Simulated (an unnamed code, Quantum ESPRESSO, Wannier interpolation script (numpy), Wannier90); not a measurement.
# Berry curvature and Hall response of 2H MnSe2 monolayer, part 2 of 3

Aim: the intrinsic anomalous Hall and Nernst conductivities of 2H MnSe2 monolayer, and how far they are converged.

Quantum ESPRESSO and Wannier90; PBE, plane waves, spinors with spin–orbit coupling; Wannier interpolation.

So far. Step 4 (SCF on spinors): The run ends ferromagnetic, in the typed pattern.

## (8) Wannier90

Level of this step: PBE plane-wave DFT on spinors with spin-orbit coupling, PseudoDojo norm-conserving fully relativistic potentials; Wannier functions (Wannier90).

The subspace is chosen for smoothness across the zone with the frozen states kept; with no localisation steps the functions are the projections of the trial orbitals on that subspace.

w.win

```
num_wann = 28
num_bands = 94
exclude_bands = 1-28
dis_win_max = 21.83
dis_froz_max = 4.15
dis_num_iter = 100
dis_conv_tol = 1e-7
dis_mix_ratio = 0.8
num_iter = 0
conv_tol = 1e-6
conv_window = 4
num_print_cycles = 50
guiding_centres = true
spinors = true
spn_formatted = true
write_u_matrices = true
begin projections
f=-0.000000,-0.000000,0.500000:s;d
f=0.333333,0.666667,0.592828:s;p
f=0.333333,0.666667,0.407172:s;p
end projections
begin unit_cell_cart
ang
 3.35245326 -0.00000000 0.00000000
 -1.67622663 2.90330969 0.00000000
 0.00000000 0.00000000 16.35000000
end unit_cell_cart
begin atoms_frac
Mn -0.00000000 -0.00000000 0.50000000
Se 0.33333333 0.66666667 0.59282819
Se 0.33333333 0.66666667 0.40717181
end atoms_frac
mp_grid = 5 5 1
begin kpoints
 0.0000000000 0.0000000000 0.0000000000
 0.0000000000 0.2000000000 0.0000000000
 0.0000000000 0.4000000000 0.0000000000
 ... (the rest of the uniform mesh)
end kpoints
```

Launch:

```console
$ OMP_NUM_THREADS=1 mpirun -n 4 wannier90.x w > wannier90.out
```

The log of the run:

```text
[excerpt: banners, tables of k-points and intermediate centres left out]
                                    SYSTEM
                                    ------
                              Lattice Vectors (Ang)
                    a_1     3.352453  -0.000000   0.000000
                    a_2    -1.676227   2.903310   0.000000
                    a_3     0.000000   0.000000  16.350000
                   Unit Cell Volume:     159.13798  (Ang^3)
                        Reciprocal-Space Vectors (Ang^-1)
                    b_1     1.874205   1.082073  -0.000000
                    b_2     0.000000   2.164146  -0.000000
                    b_3    -0.000000  -0.000000   0.384293
 *----------------------------------------------------------------------------*
 |   Site       Fractional Coordinate          Cartesian Coordinate (Ang)     |
 +----------------------------------------------------------------------------+
 | mn   1   0.00000   0.00000   0.50000   |    0.00000   0.00000   8.17500    |
 | se   1   0.33333   0.66667   0.59283   |   -0.00000   1.93554   9.69274    |
 | se   2   0.33333   0.66667   0.40717   |   -0.00000   1.93554   6.65726    |
 *----------------------------------------------------------------------------*
                                ------------
                                K-POINT GRID
                                ------------
             Grid size =  5 x  5 x  1      Total points =   25
 *---------------------------------- MAIN ------------------------------------*
 |  Number of Wannier Functions               :                28             |
 |  Number of Objective Wannier Functions     :                28             |
[... cut ...]
 | Iter  Delta Spread     RMS Gradient      Spread (Ang^2)  |<-- CONV
 +--------------------------------------------------------------------+<-- CONV
 Initial State
      0     0.390E+02     0.0000000000       39.0397320318  <-- CONV
 Final State
  WF centre and spread    1  ( -0.000198,  0.000114,  8.175000 )     2.13581170
  WF centre and spread    2  ( -0.000231,  0.000133,  8.175000 )     2.27301119
  WF centre and spread    3  (  0.000001, -0.000001,  8.175000 )     0.66420193
  WF centre and spread    4  (  0.000003, -0.000002,  8.175000 )     0.93617561
  WF centre and spread    5  ( -0.000000, -0.004585,  8.175000 )     0.64028136
  WF centre and spread    6  ( -0.000000, -0.007979,  8.175000 )     0.77205005
  WF centre and spread    7  ( -0.000000,  0.004624,  8.175000 )     0.64028151
  WF centre and spread    8  ( -0.000000,  0.008063,  8.175000 )     0.77205013
  WF centre and spread    9  (  0.000000, -0.028084,  8.175000 )     0.67873379
  WF centre and spread   10  ( -0.000000, -0.051091,  8.175000 )     0.92574538
  WF centre and spread   11  ( -0.000001,  0.028108,  8.175000 )     0.67873403
  WF centre and spread   12  ( -0.000002,  0.051163,  8.175000 )     0.92575482
  WF centre and spread   13  ( -0.000017,  1.935550,  9.671482 )     1.14478692
  WF centre and spread   14  ( -0.000017,  1.935550,  9.671406 )     1.14814074
  WF centre and spread   15  ( -0.000012,  1.935547,  9.708671 )     1.93578324
  WF centre and spread   16  ( -0.000013,  1.935548,  9.726366 )     1.92928253
  WF centre and spread   17  (  0.000005,  1.943638,  9.637641 )     1.85250910
  WF centre and spread   18  (  0.000005,  1.940156,  9.660536 )     1.81775353
  WF centre and spread   19  ( -0.000004,  1.927191,  9.637659 )     1.85247585
  WF centre and spread   20  ( -0.000004,  1.930769,  9.660554 )     1.81771843
  WF centre and spread   21  ( -0.000017,  1.935550,  6.678518 )     1.14478691
  WF centre and spread   22  ( -0.000017,  1.935550,  6.678594 )     1.14814074
  WF centre and spread   23  ( -0.000012,  1.935547,  6.641329 )     1.93578321
  WF centre and spread   24  ( -0.000013,  1.935548,  6.623634 )     1.92928253
  WF centre and spread   25  (  0.000005,  1.943638,  6.712359 )     1.85250906
  WF centre and spread   26  (  0.000005,  1.940156,  6.689464 )     1.81775353
  WF centre and spread   27  ( -0.000004,  1.927191,  6.712341 )     1.85247581
  WF centre and spread   28  ( -0.000004,  1.930769,  6.689446 )     1.81771843
  Sum of centres and spreads ( -0.000546, 30.968360,228.900000 )    39.03973207
         Spreads (Ang^2)       Omega I      =    28.658376105
        ================       Omega D      =     0.036857236
                               Omega OD     =    10.344498690
    Final Spread (Ang^2)       Omega Total  =    39.039732032
 Writing checkpoint file w.chk... done
 *---------------------------------------------------------------------------*
 |                               PLOTTING                                    |
 *---------------------------------------------------------------------------*
 All done: wannier90 exiting
```

Numbers from this step:

| Quantity | Value |
| --- | --- |
| gauge-invariant spread | 28.66 Å² |
| diagonal spread | 0.03686 Å² |
| off-diagonal spread | 10.34 Å² |
| total spread | 39.04 Å² |

## (9) Check of the interpolation

Before any sum the model is held against the path.

w.win

```
(the same file with)
geninterp = true
```

Launch:

```console
$ OMP_NUM_THREADS=1 postw90.x w > geninterp.out
```

The log of the run:

```text
[excerpt: banners, tables of k-points and intermediate centres left out]
                                    SYSTEM
                                    ------
                              Lattice Vectors (Ang)
                    a_1     3.352453  -0.000000   0.000000
                    a_2    -1.676227   2.903310   0.000000
                    a_3     0.000000   0.000000  16.350000
                   Unit Cell Volume:     159.13798  (Ang^3)
                        Reciprocal-Space Vectors (Ang^-1)
                    b_1     1.874205   1.082073  -0.000000
                    b_2     0.000000   2.164146  -0.000000
                    b_3    -0.000000  -0.000000   0.384293
 *----------------------------------------------------------------------------*
 |   Site       Fractional Coordinate          Cartesian Coordinate (Ang)     |
 +----------------------------------------------------------------------------+
 | mn   1   0.00000   0.00000   0.50000   |    0.00000   0.00000   8.17500    |
 | se   1   0.33333   0.66667   0.59283   |   -0.00000   1.93554   9.69274    |
 | se   2   0.33333   0.66667   0.40717   |   -0.00000   1.93554   6.65726    |
 *----------------------------------------------------------------------------*
 *-------------------------------- POSTW90 -----------------------------------*
 |  Number of Wannier Functions               :                28             |
 |  Number of electrons per state             :                 1             |
 |  Scissor shift applied to conduction bands :             0.000             |
 |  Number of valence bands                   :       not defined             |
 |  Fermi energy (eV)                         :             0.000             |
 |  Output verbosity (1=low, 5=high)          :                 1             |
[... cut ...]
 *----------------------------------------------------------------------------*
 *----------------------------------------------------------------------------*
 *------------------------Generic Band Interpolation--------------------------*
 |  Compute Properties at given k-points      :                 T             |
 |  Calculate band gradients                  :                 F             |
 |  Write data into a single file             :                 T             |
 *----------------------------------------------------------------------------*
 *---------------------------------- K-MESH ----------------------------------*
 +----------------------------------------------------------------------------+
 |                    Distance to Nearest-Neighbour Shells                    |
 |                    ------------------------------------                    |
 |          Shell             Distance (Ang^-1)          Multiplicity         |
 |          -----             -----------------          ------------         |
 +----------------------------------------------------------------------------+
 | The b-vectors are chosen automatically                                     |
 | The following shells are used:                       1,  2                 |
 +----------------------------------------------------------------------------+
 |                        Shell   # Nearest-Neighbours                        |
 |                        -----   --------------------                        |
 |                          1               2                                 |
 |                          2               6                                 |
 +----------------------------------------------------------------------------+
 | Completeness relation is fully satisfied [Eq. (B1), PRB 56, 12847 (1997)]  |
 +----------------------------------------------------------------------------+
 |                  b_k Vectors (Ang^-1) and Weights (Ang^2)                  |
 |                  ----------------------------------------                  |
 |            No.         b_k(x)      b_k(y)      b_k(z)        w_b           |
 |            ---        --------------------------------     --------        |
 +----------------------------------------------------------------------------+
 |                           b_k Directions (Ang^-1)                          |
 |                           -----------------------                          |
 |            No.           x           y           z                         |
 |            ---        --------------------------------                     |
 +----------------------------------------------------------------------------+
 Reading restart information from file w.chk :
 written on   at 21:41:16 ... done
 *---------------------------------------------------------------------------*
 |                      Generic Band Interpolation routines                  |
 *---------------------------------------------------------------------------*
 |                                All done.                                  |
 *---------------------------------------------------------------------------*
 *===========================================================================*
 *===========================================================================*
 All done: postw90 exiting
```

Wannier model against the run's bands. Electronic bands along the path, in eV, zero at the Fermi level; # counts the bands kept:

| point | #12 | #13 | #14 | #15 | #16 | #17 | #18 | #19 |
| --- | --- | --- | --- | --- | --- | --- | --- | --- |
| Γ | -1.29 | -1.15 | 0.48 | 1.34 | 1.46 | 1.59 | 1.78 | 1.85 |
| halfway | -1.54 | -1.51 | -0.60 | 0.03 | 0.26 | 0.32 | 1.42 | 1.57 |
| M | -1.58 | -1.56 | -1.29 | -0.91 | -0.24 | 1.25 | 1.38 | 1.47 |
| halfway | -2.16 | -1.69 | -1.54 | -0.76 | 0.11 | 0.76 | 1.20 | 1.48 |
| K | -2.02 | -1.91 | -1.62 | -0.60 | 0.20 | 0.36 | 1.00 | 1.52 |
| halfway | -1.50 | -1.31 | -0.68 | -0.39 | 0.01 | 0.23 | 1.25 | 1.41 |
| Γ | -1.29 | -1.15 | 0.48 | 1.34 | 1.46 | 1.59 | 1.78 | 1.85 |

The same for DFT:

| point | #12 | #13 | #14 | #15 | #16 | #17 | #18 | #19 |
| --- | --- | --- | --- | --- | --- | --- | --- | --- |
| Γ | -1.29 | -1.15 | 0.48 | 1.34 | 1.46 | 1.59 | 1.78 | 1.85 |
| M | -1.60 | -1.57 | -1.29 | -0.93 | -0.27 | 1.25 | 1.39 | 1.47 |
| K | -2.02 | -1.91 | -1.62 | -0.56 | 0.26 | 0.37 | 1.01 | 1.57 |
| Γ | -1.29 | -1.15 | 0.48 | 1.34 | 1.46 | 1.59 | 1.78 | 1.85 |

Numbers from this step:

```yaml
miss_along_the_path_near_the_fermi_energy_r_m_s: 0.0177 eV
miss_along_the_path_near_the_fermi_energy_largest: 0.0615 eV
```

## (10) Hall conductivity by postw90

postw90 sums the same curvature point by point at zero temperature, here on a coarse mesh as a check of size and sign.

w.win

```
(the same file with)
berry = true
berry_task = ahc
berry_kmesh = 55 55 1
berry_curv_adpt_kmesh = 3
berry_curv_adpt_kmesh_thresh = 50
fermi_energy_min = 0.1549
fermi_energy_max = 2.1549
fermi_energy_step = 0.1
```

Launch:

```console
$ OMP_NUM_THREADS=1 mpirun -n 4 postw90.x w > ahc.out
```

The log of the run:

```text
[excerpt: banners, tables of k-points and intermediate centres left out]
                                    SYSTEM
                                    ------
                              Lattice Vectors (Ang)
                    a_1     3.352453  -0.000000   0.000000
                    a_2    -1.676227   2.903310   0.000000
                    a_3     0.000000   0.000000  16.350000
                   Unit Cell Volume:     159.13798  (Ang^3)
                        Reciprocal-Space Vectors (Ang^-1)
                    b_1     1.874205   1.082073  -0.000000
                    b_2     0.000000   2.164146  -0.000000
                    b_3    -0.000000  -0.000000   0.384293
 *----------------------------------------------------------------------------*
 |   Site       Fractional Coordinate          Cartesian Coordinate (Ang)     |
 +----------------------------------------------------------------------------+
 | mn   1   0.00000   0.00000   0.50000   |    0.00000   0.00000   8.17500    |
 | se   1   0.33333   0.66667   0.59283   |   -0.00000   1.93554   9.69274    |
 | se   2   0.33333   0.66667   0.40717   |   -0.00000   1.93554   6.65726    |
 *----------------------------------------------------------------------------*
 *-------------------------------- POSTW90 -----------------------------------*
 |  Number of Wannier Functions               :                28             |
 |  Number of electrons per state             :                 1             |
 |  Scissor shift applied to conduction bands :             0.000             |
 |  Number of valence bands                   :       not defined             |
 |  Fermi energy     :      21 steps from    0.155 to    2.155 eV             |
 |  Output verbosity (1=low, 5=high)          :                 1             |
[... cut ...]
 ==========    -0.0000     0.0000   -24.0300
 Fermi energy (ev):    1.1549
  Points triggering refinement:    0( 0.00%)
 AHC (S/cm)       x          y          z
 ==========    -0.0000     0.0000   -35.1841
 Fermi energy (ev):    1.2549
  Points triggering refinement:    6( 0.20%)
 AHC (S/cm)       x          y          z
 ==========     0.0000     0.0000  -105.4075
 Fermi energy (ev):    1.3549
  Points triggering refinement:    0( 0.00%)
 AHC (S/cm)       x          y          z
 ==========    -0.0000    -0.0000   -71.8551
 Fermi energy (ev):    1.4549
  Points triggering refinement:   22( 0.73%)
 AHC (S/cm)       x          y          z
 ==========    -0.0000     0.0000    85.4254
 Fermi energy (ev):    1.5549
  Points triggering refinement:    0( 0.00%)
 AHC (S/cm)       x          y          z
 ==========     0.0000     0.0000   -70.9595
 Fermi energy (ev):    1.6549
  Points triggering refinement:    0( 0.00%)
 AHC (S/cm)       x          y          z
 ==========     0.0000     0.0000   -67.2899
 Fermi energy (ev):    1.7549
  Points triggering refinement:    0( 0.00%)
 AHC (S/cm)       x          y          z
 ==========    -0.0000     0.0000   -85.9251
 Fermi energy (ev):    1.8549
  Points triggering refinement:    0( 0.00%)
 AHC (S/cm)       x          y          z
 ==========     0.0000     0.0000  -106.6517
 Fermi energy (ev):    1.9549
  Points triggering refinement:    0( 0.00%)
 AHC (S/cm)       x          y          z
 ==========     0.0000     0.0000  -125.6470
 Fermi energy (ev):    2.0549
  Points triggering refinement:    0( 0.00%)
 AHC (S/cm)       x          y          z
 ==========     0.0000     0.0000  -148.7701
 Fermi energy (ev):    2.1549
  Points triggering refinement:    0( 0.00%)
 AHC (S/cm)       x          y          z
 ==========     0.0000     0.0000  -175.0889
 *===========================================================================*
 *===========================================================================*
 All done: postw90 exiting
```

T = 0 K, mesh [55, 55, 1]. The anomalous Hall conductivity, xy by shift of the Fermi energy, zero at the Fermi energy typed for the model:

```
shift of the Fermi energy (eV)  anomalous Hall conductivity, xy (e²/h)
                        -1.000                                    0.02
                        -0.900                                   0.073
                        -0.800                                   0.097
                        -0.700                                  -0.107
                        -0.600                                   0.025
                        -0.500                                   -0.01
                        -0.400                                  -0.005
                        -0.300                                   0.003
                        -0.200                                   -0.06
                        -0.100                                  -0.101
                         0.000                                  -0.149
                         0.100                                  -0.445
                         0.200                                  -0.303
                         0.300                                    0.36
                         0.400                                    -0.3
                         0.500                                  -0.284
                         0.600                                  -0.363
                         0.700                                   -0.45
                         0.800                                   -0.53
                         0.900                                  -0.628
                         1.000                                  -0.739
```

The scan is centred on the Fermi energy typed for the model. At zero temperature and on this coarse mesh it is a rough check: at zero shift it gives -0.149 against -0.144 from the script's dense sum.

(Part 2 of 3 ends here.)

[Logs and program files are shortened in this print: banners, set-up blocks, solver, clock and traceback lines can be left out without a mark of their own.]

[Logs are printed without paths, hosts, clocks, repeated set-up lines and the standing remarks that a program may print on its own settings, such as how far it seeks lower states.]

[Hosts, paths, dates, database ids (printed as entryN), source tags and the programs' standing remarks are cut or masked in the printed files.]

[Where a cell is said to come from a database of computed structures, the database is the Materials Project.]

[Lattice constants of own cells that a recipe calls measured were typed without a cited source.]

[This study's Quantum ESPRESSO runs used version 7.5.]
